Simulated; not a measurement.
# Na on Al(111): change of the work function, part 2 of 4

Aim: the work function of Al(111) at several coverages of Na (hcp site), and the dipole that each adsorbate carries.

Plane-wave DFT, PBE, built-in PAW (the session's first sound run).

So far, work function, upper face (eV): step 2 (the clean slab) 4.02.

## 3. Adsorbate added, k-mesh 4×4×1, coverage 0.111 ML

System of this step: Na/Al(111). The cell holds 37 atoms: 36 Al and 1 Na. Its edges and angles: a = 8.591 Å, b = 8.591 Å, c = 27.477 Å, α = 90.0°, β = 90.0°, γ = 60.0°. Vacuum lies along c.

The clean slab as it ended is repeated in the plane and the adsorbate is set on one face; the cell's size fixes the coverage, and the k-mesh shrinks with it to keep the sampling density about even. Adsorbate and upper layers relax, since the dipole depends on the height.

input.yaml reads:

```yaml
crystal:
  lattice:
    - [8.5913473915, 0.0, 0.0]
    - [4.2956736957, 7.4403250937, 0.0]
    - [0.0, 0.0, 27.4769233179]
  atoms:
    - { symbol: Al, position: [0.0, 0.0, 0.3275475895] }
    - { symbol: Al, position: [0.1111111111, 0.1111111111, 0.4126469495] }
    - { symbol: Al, position: [0.2222222222, 0.2222222222, 0.4958327955] }
    - { symbol: Al, position: [0.0, 0.0, 0.5807605182] }
    - { symbol: Al, position: [0.0, 0.3333333333, 0.3275475895] }
    - { symbol: Al, position: [0.1111111111, 0.4444444444, 0.4126469495] }
    - { symbol: Al, position: [0.2222222222, 0.5555555556, 0.4958327955] }
    - { symbol: Al, position: [0.0, 0.3333333333, 0.5807605182] }
    - { symbol: Al, position: [0.0, 0.6666666667, 0.3275475895] }
    - { symbol: Al, position: [0.1111111111, 0.7777777778, 0.4126469495] }
    - { symbol: Al, position: [0.2222222222, 0.8888888889, 0.4958327955] }
    - { symbol: Al, position: [0.0, 0.6666666667, 0.5807605182] }
    - { symbol: Al, position: [0.3333333333, 0.0, 0.3275475895] }
    - { symbol: Al, position: [0.4444444444, 0.1111111111, 0.4126469495] }
    - { symbol: Al, position: [0.5555555556, 0.2222222222, 0.4958327955] }
    - { symbol: Al, position: [0.3333333333, 0.0, 0.5807605182] }
    - { symbol: Al, position: [0.3333333333, 0.3333333333, 0.3275475895] }
    - { symbol: Al, position: [0.4444444444, 0.4444444444, 0.4126469495] }
    - { symbol: Al, position: [0.5555555556, 0.5555555556, 0.4958327955] }
    - { symbol: Al, position: [0.3333333333, 0.3333333333, 0.5807605182] }
    - { symbol: Al, position: [0.3333333333, 0.6666666667, 0.3275475895] }
    - { symbol: Al, position: [0.4444444444, 0.7777777778, 0.4126469495] }
    - { symbol: Al, position: [0.5555555556, 0.8888888889, 0.4958327955] }
    - { symbol: Al, position: [0.3333333333, 0.6666666667, 0.5807605182] }
    - { symbol: Al, position: [0.6666666667, 0.0, 0.3275475895] }
    - { symbol: Al, position: [0.7777777778, 0.1111111111, 0.4126469495] }
    - { symbol: Al, position: [0.8888888889, 0.2222222222, 0.4958327955] }
    - { symbol: Al, position: [0.6666666667, 0.0, 0.5807605182] }
    - { symbol: Al, position: [0.6666666667, 0.3333333333, 0.3275475895] }
    - { symbol: Al, position: [0.7777777778, 0.4444444444, 0.4126469495] }
    - { symbol: Al, position: [0.8888888889, 0.5555555556, 0.4958327955] }
    - { symbol: Al, position: [0.6666666667, 0.3333333333, 0.5807605182] }
    - { symbol: Al, position: [0.6666666667, 0.6666666667, 0.3275475895] }
    - { symbol: Al, position: [0.7777777778, 0.7777777778, 0.4126469495] }
    - { symbol: Al, position: [0.8888888889, 0.8888888889, 0.4958327955] }
    - { symbol: Al, position: [0.6666666667, 0.6666666667, 0.5807605182] }
    - { symbol: Na, position: [0.2222222222, 0.2222222222, 0.6724524105] }
kpoints:
  mp_grid: { grid: [4, 4, 1] }
hamiltonian:
  xc: pbe
scf:
  occupations: { method: fermi_dirac, width: 0.1 }
  convergence: { dr2_threshold: 1.0e-08 }
efield:
  axis: 3
  dipole_correction: true
  ramp_position: 0.97
  ramp_width: 0.06
relax:
  f_tol: 0.02
  max_steps: 60
  constraints:
    - { sites: [0, 1, 4, 5, 8, 9, 12, 13, 16, 17, 20, 21, 24, 25, 28, 29, 32, 33] }
output:
  bader: true
  write_potential: true
  write_density: true
  volumetric_format: npy
```

Launch:

```
$ dft run input.yaml --threads 2 --pin off --max-ram 3072MiB --backend cpu --events-out ev --progress --plain --runs-dir out
```

Numbers of over 12 decimals in the logs are rounded to 6 here.

What it wrote:

```text
[...]
Crystal: 37 atoms, lattice volume = 1756.391 Å³
Basis set: ecut = 420 eV, 34405 PW (Γ), exchange–correlation on 120×120×384 points (8 copies of the dense FFT grid, shifted against one another)
Bands: 96, of which v1, the nominal top of the filled ones, is band 59 counted from 1 (58 counted from 0)
Symmetry: 6 space group operations
[...]
k-points: 4 of 16 (time reversal used)
[...]
SCF iter   1: F=—  HF=-20830.169212 eV  |F-HF|=—  |Δ(HF+E_count)|=         —  Δρ=1.27e-3  dr2=2.74e-1  ethr=1.77e-3  p=0.529 e·Å  D=5.45e-2 V/Å  ΔV_dip=-1.50 eV  dr2_dipole=5.67e-4  V_vac-E_F(+/−)=2.46/3.96 eV  ⟨swp⟩=21.2  Hψ=2914  notcnv=0  defer=2
[...]
SCF iter   8: F=-20830.163664 eV  HF=-20830.163664 eV  |F-HF|=4.91e-9  |Δ(HF+E_count)|=   2.96e-8  Δρ=3.76e-7  dr2=2.63e-9  ethr=8.55e-12  p=0.542 e·Å  D=5.59e-2 V/Å  ΔV_dip=-1.54 eV  dr2_dipole=2.85e-12  V_vac-E_F(+/−)=2.53/4.07 eV  ⟨swp⟩=11.0  Hψ=2414  notcnv=0
SCF 1 converged in 8 iterations: F = -20830.163664 eV  dr2 = 2.63e-9
[...]
relax step   1: F+E_penalty+E_count = -20830.16366405 eV  Δ(F+E_penalty+E_count) = +0.000e0 eV  max|allowed force component| = 2.713e-1 eV/Å  Δτ_max = 0.0000 Å  (8 SCF iters, accepted)
[...]
SCF iter   7: F=-20830.182291 eV  HF=-20830.182291 eV  |F-HF|=7.14e-9  |Δ(HF+E_count)|=   7.72e-8  Δρ=2.48e-7  dr2=2.32e-9  ethr=8.55e-12  p=0.552 e·Å  D=5.69e-2 V/Å  ΔV_dip=-1.56 eV  dr2_dipole=9.06e-11  V_vac-E_F(+/−)=2.51/4.07 eV  ⟨swp⟩=11.0  Hψ=2471  notcnv=0
SCF 2 converged in 7 iterations: F = -20830.182291 eV  dr2 = 2.32e-9
relax step   2: F+E_penalty+E_count = -20830.18229053 eV  Δ(F+E_penalty+E_count) = -1.863e-2 eV  max|allowed force component| = 1.365e-1 eV/Å  Δτ_max = 0.0530 Å  (7 SCF iters, accepted)
SCF iter   1: F=—  HF=-20830.186597 eV  |F-HF|=—  |Δ(HF+E_count)|=         —  Δρ=1.42e-4  dr2=1.70e-3  ethr=5.20e-5  p=0.552 e·Å  D=5.69e-2 V/Å  ΔV_dip=-1.56 eV  dr2_dipole=4.56e-4  V_vac-E_F(+/−)=2.51/4.07 eV  ⟨swp⟩=3.8  Hψ=816  notcnv=0  defer=13
[...]
SCF iter   6: F=-20830.186357 eV  HF=-20830.186357 eV  |F-HF|=1.21e-8  |Δ(HF+E_count)|=   7.04e-8  Δρ=2.80e-7  dr2=3.99e-9  ethr=8.55e-12  p=0.562 e·Å  D=5.79e-2 V/Å  ΔV_dip=-1.59 eV  dr2_dipole=2.81e-11  V_vac-E_F(+/−)=2.48/4.07 eV  ⟨swp⟩=11.0  Hψ=2513  notcnv=0
SCF 3 converged in 6 iterations: F = -20830.186357 eV  dr2 = 3.99e-9
relax step   3: F+E_penalty+E_count = -20830.18635656 eV  Δ(F+E_penalty+E_count) = -4.066e-3 eV  max|allowed force component| = 2.509e-2 eV/Å  Δτ_max = 0.0465 Å  (6 SCF iters, accepted)
SCF iter   1: F=—  HF=-20830.186720 eV  |F-HF|=—  |Δ(HF+E_count)|=         —  Δρ=3.68e-5  dr2=1.52e-4  ethr=1.05e-6  p=0.562 e·Å  D=5.79e-2 V/Å  ΔV_dip=-1.59 eV  dr2_dipole=4.31e-5  V_vac-E_F(+/−)=2.48/4.07 eV  ⟨swp⟩=2.0  Hψ=830  notcnv=0  defer=13
[...]
SCF iter   5: F=-20830.186537 eV  HF=-20830.186537 eV  |F-HF|=7.37e-9  |Δ(HF+E_count)|=   6.04e-8  Δρ=2.35e-7  dr2=3.36e-9  ethr=8.55e-12  p=0.565 e·Å  D=5.82e-2 V/Å  ΔV_dip=-1.60 eV  dr2_dipole=3.98e-12  V_vac-E_F(+/−)=2.47/4.07 eV  ⟨swp⟩=11.0  Hψ=2421  notcnv=0
SCF 4 converged in 5 iterations: F = -20830.186537 eV  dr2 = 3.36e-9
relax step   4: F+E_penalty+E_count = -20830.18653666 eV  Δ(F+E_penalty+E_count) = -1.801e-4 eV  max|allowed force component| = 9.425e-4 eV/Å  Δτ_max = 0.0125 Å  (5 SCF iters, accepted)
NSCF: frozen V_eff on 4 k-points
[...]
SCF converged after 5 iterations
Free energy (F): -20830.186537 eV
[...]
Internal energy: -20829.643547 eV  (E = F + TS)
E sigma→0 (E₀):  -20829.915042 eV
Entropy (-TS):   -0.542989 eV (-14.675 meV/atom)
Fermi energy:    0.652944 eV
Dipole field:    D = 0.058158 V/Å  (p = 0.564511 e·Å, saw-weighted, corrected)
Work function:   Φ+ = 2.4720 eV   Φ− = 4.0701 eV
[...]
--- Forces (eV/Å), atoms counted from 1 ---
  atom   1  Al     0.02678073     0.01546186     0.00175155
  atom   2  Al     0.04035310     0.02329787     0.00064152
  atom   3  Al    -0.00000000     0.00000000     0.00034167
  atom   4  Al     0.00050431     0.00029116    -0.00024452
  atom   5  Al     0.02035803    -0.01175371    -0.04631575
  atom   6  Al     0.00000000    -0.04659575     0.00064152
  atom   7  Al    -0.00036181    -0.00081352    -0.00026659
  atom   8  Al     0.00018364    -0.00010602    -0.00007495
  atom   9  Al     0.00000000    -0.03092372     0.00175155
  atom  10  Al     0.00261860    -0.00151185     0.02610364
  atom  11  Al     0.00052362     0.00072009    -0.00026659
  atom  12  Al     0.00000000    -0.00058233    -0.00024452
  atom  13  Al    -0.00000000     0.02350743    -0.04631575
  atom  14  Al    -0.04035310     0.02329787     0.00064152
  atom  15  Al    -0.00088543     0.00009342    -0.00026659
  atom  16  Al    -0.00000000     0.00021205    -0.00007495
  atom  17  Al    -0.02035803    -0.01175371    -0.04631575
  atom  18  Al    -0.02487454    -0.01436132     0.01545370
  atom  19  Al    -0.00000000     0.00000000     0.00094250
  atom  20  Al    -0.00018364    -0.00010602    -0.00007495
  atom  21  Al    -0.00182313     0.00105258     0.00277081
  atom  22  Al    -0.00000000     0.02872264     0.01545370
  atom  23  Al    -0.00052362     0.00072009    -0.00026659
  atom  24  Al     0.00019589    -0.00011310     0.00002895
  atom  25  Al    -0.02678073     0.01546186     0.00175155
  atom  26  Al    -0.00000000     0.00302370     0.02610364
  atom  27  Al     0.00088543     0.00009342    -0.00026659
  atom  28  Al    -0.00050431     0.00029116    -0.00024452
  atom  29  Al     0.00000000    -0.00210516     0.00277081
  atom  30  Al     0.02487454    -0.01436132     0.01545370
  atom  31  Al     0.00036181    -0.00081352    -0.00026659
  atom  32  Al    -0.00000000     0.00022619     0.00002895
  atom  33  Al     0.00182313     0.00105258     0.00277081
  atom  34  Al    -0.00261860    -0.00151185     0.02610364
  atom  35  Al    -0.00000000     0.00000000    -0.00027516
  atom  36  Al    -0.00019589    -0.00011310     0.00002895
  atom  37  Na     0.00000000    -0.00000000     0.00022511
  max |Σ_I F_I| component: 2.06e-5 eV/Å
--- Band table (eV) ---
  k-point 0: bands = [... 55 lower, 0.0353, 0.2590, 0.2590, 0.2724, 0.2868, 0.2868, 0.2878, 0.9979, ... 33 higher]
  k-point 1: bands = [... 55 lower, 0.3425, 0.3512, 0.4546, 0.4554, 0.4822, 0.6018, 0.6081, 1.1682, ... 33 higher]
  k-point 2: bands = [... 55 lower, 0.5399, 0.7038, 0.7553, 0.8917, 0.9072, 0.9178, 0.9226, 1.5250, ... 33 higher]
  k-point 3: bands = [... 55 lower, 0.4321, 0.7274, 0.7457, 0.9189, 0.9474, 0.9986, 1.0543, 1.1548, ... 33 higher]
--- Relaxed structure (4 steps of the walk, 4 accepted, 0 SCFs on fresh bases) ---
  F+E_penalty+E_count = -20830.18653666 eV   max|allowed force component| = 9.425e-4 eV/Å
  atoms:
    - { symbol: Al, position: [-1.1111107654569529e-11, -1.1111107654569527e-11, 0.327548] }
    - { symbol: Al, position: [0.111111, 0.111111, 0.412647] }
    - { symbol: Al, position: [0.222222, 0.222222, 0.496917] }
    - { symbol: Al, position: [1.854849097408407e-5, 1.8548490974082986e-5, 0.582286] }
    - { symbol: Al, position: [2.2222196305321518e-11, 0.333333, 0.327548] }
    - { symbol: Al, position: [0.111111, 0.444444, 0.412647] }
    - { symbol: Al, position: [0.221755, 0.555458, 0.496266] }
    - { symbol: Al, position: [-0.00276687, 0.334717, 0.581212] }
    - { symbol: Al, position: [-1.1111167541599798e-11, 0.666667, 0.327548] }
    - { symbol: Al, position: [0.111111, 0.777778, 0.412647] }
    - { symbol: Al, position: [0.221755, 0.889453, 0.496266] }
    - { symbol: Al, position: [1.8548490974046317e-5, 0.666630, 0.582286] }
    - { symbol: Al, position: [0.333333, 2.2222228436776168e-11, 0.327548] }
    - { symbol: Al, position: [0.444444, 0.111111, 0.412647] }
    - { symbol: Al, position: [0.555458, 0.221755, 0.496266] }
    - { symbol: Al, position: [0.334717, -0.00276687, 0.581212] }
    - { symbol: Al, position: [0.333333, 0.333333, 0.327548] }
    - { symbol: Al, position: [0.444444, 0.444444, 0.412647] }
    - { symbol: Al, position: [0.555556, 0.555556, 0.496039] }
    - { symbol: Al, position: [0.334717, 0.334717, 0.581212] }
    - { symbol: Al, position: [0.333333, 0.666667, 0.327548] }
    - { symbol: Al, position: [0.444444, 0.777778, 0.412647] }
    - { symbol: Al, position: [0.555458, 0.889453, 0.496266] }
    - { symbol: Al, position: [0.333332, 0.666667, 0.581232] }
    - { symbol: Al, position: [0.666667, -1.1111107654569527e-11, 0.327548] }
    - { symbol: Al, position: [0.777778, 0.111111, 0.412647] }
    - { symbol: Al, position: [0.889453, 0.221755, 0.496266] }
    - { symbol: Al, position: [0.666630, 1.8548490974082983e-5, 0.582286] }
    - { symbol: Al, position: [0.666667, 0.333333, 0.327548] }
    - { symbol: Al, position: [0.777778, 0.444444, 0.412647] }
    - { symbol: Al, position: [0.889453, 0.555458, 0.496266] }
    - { symbol: Al, position: [0.666667, 0.333332, 0.581232] }
    - { symbol: Al, position: [0.666667, 0.666667, 0.327548] }
    - { symbol: Al, position: [0.777778, 0.777778, 0.412647] }
    - { symbol: Al, position: [0.888889, 0.888889, 0.496537] }
    - { symbol: Al, position: [0.666667, 0.666667, 0.581232] }
    - { symbol: Na, position: [0.222222, 0.222222, 0.676528] }
--- Bader charges: 37 sites ---
  site symbol  charge [e]  shift [e]
     0     Al      0.0219     0.0000
     1     Al     -0.0155     0.0000
     2     Al      0.0102     0.0000
     3     Al     -0.0169     0.0000
     4     Al      0.0125     0.0000
     5     Al     -0.0155     0.0000
     6     Al     -0.0169     0.0000
     7     Al     -0.1525     0.0000
     8     Al      0.0219     0.0000
     9     Al     -0.0259     0.0000
    10     Al     -0.0169     0.0000
    11     Al     -0.0169     0.0000
    12     Al      0.0125     0.0000
    13     Al     -0.0155     0.0000
    14     Al     -0.0169     0.0000
    15     Al     -0.1525     0.0000
    16     Al      0.0125     0.0000
    17     Al     -0.0210     0.0000
    18     Al     -0.0220     0.0000
    19     Al     -0.1525     0.0000
    20     Al      0.0252     0.0000
    21     Al     -0.0210     0.0000
    22     Al     -0.0169     0.0000
    23     Al     -0.0097     0.0000
    24     Al      0.0219     0.0000
    25     Al     -0.0259     0.0000
    26     Al     -0.0169     0.0000
    27     Al     -0.0169     0.0000
    28     Al      0.0252     0.0000
    29     Al     -0.0210     0.0000
    30     Al     -0.0169     0.0000
    31     Al     -0.0097     0.0000
    32     Al      0.0252     0.0000
    33     Al     -0.0259     0.0000
    34     Al     -0.0383     0.0000
    35     Al     -0.0098     0.0000
    36     Na      0.6970     0.0001
  estimated error of the sums over rays = 3.0e-4 e
```

Elapsed: 7.2 min, on 2 threads of Arm Neoverse N1, shared host; peak memory 2.1 GiB; 14 min of CPU time.

The steps of the relaxation:

```
step  energy less that of the first step (eV)  largest force component (eV/Å)
   1                                   0.0000                          0.2713
   2                                  -0.0186                          0.1365
   3                                  -0.0227                          0.0251
   4                                  -0.0229                          0.0009
```

The run keeps the 6 symmetry operations that it works with, so distortions that break them were not tested.

The atoms that moved most (Å):

```
atom      dx      dy     dz  length
Na37   0.000   0.000  0.112   0.112
 Al4   0.000   0.000  0.042   0.042
Al28   0.000   0.000  0.042   0.042
Al12   0.000   0.000  0.042   0.042
 Al3   0.000   0.000  0.030   0.030
 Al8  -0.018   0.010  0.012   0.024
Al16   0.000  -0.021  0.012   0.024
Al20   0.018   0.010  0.012   0.024
```

The relaxed structure:

```cif
data_structure
_symmetry_space_group_name_H-M 'P 1'
_symmetry_Int_Tables_number 1
_cell_length_a 8.5913
_cell_length_b 8.5913
_cell_length_c 27.4769
_cell_angle_alpha 90.000
_cell_angle_beta 90.000
_cell_angle_gamma 60.000
_cell_volume 1756.39
loop_
_atom_site_label
_atom_site_type_symbol
_atom_site_fract_x
_atom_site_fract_y
_atom_site_fract_z
_atom_site_occupancy
Al1 Al 0.00000 0.00000 0.32755 1
Al2 Al 0.11111 0.11111 0.41265 1
Al3 Al 0.22222 0.22222 0.49692 1
Al4 Al 0.00002 0.00002 0.58229 1
Al5 Al 0.00000 0.33333 0.32755 1
Al6 Al 0.11111 0.44444 0.41265 1
Al7 Al 0.22176 0.55546 0.49627 1
Al8 Al 0.99723 0.33472 0.58121 1
Al9 Al 0.00000 0.66667 0.32755 1
Al10 Al 0.11111 0.77778 0.41265 1
Al11 Al 0.22176 0.88945 0.49627 1
Al12 Al 0.00002 0.66663 0.58229 1
Al13 Al 0.33333 0.00000 0.32755 1
Al14 Al 0.44444 0.11111 0.41265 1
Al15 Al 0.55546 0.22176 0.49627 1
Al16 Al 0.33472 0.99723 0.58121 1
Al17 Al 0.33333 0.33333 0.32755 1
Al18 Al 0.44444 0.44444 0.41265 1
Al19 Al 0.55556 0.55556 0.49604 1
Al20 Al 0.33472 0.33472 0.58121 1
Al21 Al 0.33333 0.66667 0.32755 1
Al22 Al 0.44444 0.77778 0.41265 1
Al23 Al 0.55546 0.88945 0.49627 1
Al24 Al 0.33333 0.66667 0.58123 1
Al25 Al 0.66667 0.00000 0.32755 1
Al26 Al 0.77778 0.11111 0.41265 1
Al27 Al 0.88945 0.22176 0.49627 1
Al28 Al 0.66663 0.00002 0.58229 1
Al29 Al 0.66667 0.33333 0.32755 1
Al30 Al 0.77778 0.44444 0.41265 1
Al31 Al 0.88945 0.55546 0.49627 1
Al32 Al 0.66667 0.33333 0.58123 1
Al33 Al 0.66667 0.66667 0.32755 1
Al34 Al 0.77778 0.77778 0.41265 1
Al35 Al 0.88889 0.88889 0.49654 1
Al36 Al 0.66667 0.66667 0.58123 1
Na37 Na 0.22222 0.22222 0.67653 1
```

This step gave:

- energy at zero smearing: -20829.9150 eV
- work function, upper face: 2.472 eV
- work function, lower face: 4.070 eV
- dipole along the normal: 0.5645 e·Å
- step between the vacuum levels: -1.598 eV

Running mean over 2.338 Å of the planar mean; the ramp of the sawtooth is left out. Table of electron's electrostatic potential energy less the Fermi level by z:

z (Å), electron's electrostatic potential energy less the Fermi level (eV) and a bar from the least value:
```
      3.5       4.07 ##############################
      4.0       4.07 ##############################
      4.5       4.07 ##############################
      5.0       4.06 ##############################
      5.5       4.04 ##############################
      6.0       3.97 ##############################
      6.5       3.74 #############################
      7.0       2.96 ##########################
      7.5       1.03 ####################
      8.0      -1.34 ############
      8.5      -3.45 ####
      9.0      -4.39 #
      9.5      -4.54 #
     10.0      -4.56 #
     10.5      -4.58 #
     11.0      -4.59 
     11.5      -4.62 
     12.0      -4.71 
     12.5      -4.73 
     13.0      -4.71 
     13.5      -4.61 
     14.0      -4.58 #
     14.5      -4.57 #
     15.0      -4.55 #
     15.5      -4.53 #
     16.0      -4.37 #
     16.5      -3.45 ####
     17.0      -1.53 ###########
     17.5       0.36 #################
     18.0       1.75 ######################
     18.5       2.12 #######################
     19.0       2.08 #######################
     19.5       2.09 #######################
     20.0       2.29 ########################
     20.5       2.41 ########################
     21.0       2.45 ########################
     21.5       2.46 #########################
     22.0       2.47 #########################
     22.5       2.47 #########################
     23.0       2.47 #########################
     23.5       2.47 #########################
     24.0       2.47 #########################
```

The relaxation took 4 steps and lowered the energy by 0.023 eV; the largest force on the free atoms ends at 9.4e-4 eV/Å.

The covered face has 2.47 eV, -1.55 eV against the clean one; the bare back face has moved by +0.05 eV, a measure of how thin the slab is.

(Continued in part 3 of 4.)

[Logs are printed without paths, hosts, clocks, repeated set-up lines and the standing remarks that a program may print on its own settings, such as how far it seeks lower states.]

[Hosts, paths, dates, database ids (printed as entryN), source tags and the programs' standing remarks are cut or masked in the printed files.]

[Maps of the electrostatic potential energy from the program leave out the sawtooth potential of an applied field or a dipole correction, so their vacuum need not be flat; planar profiles and work functions include it.]
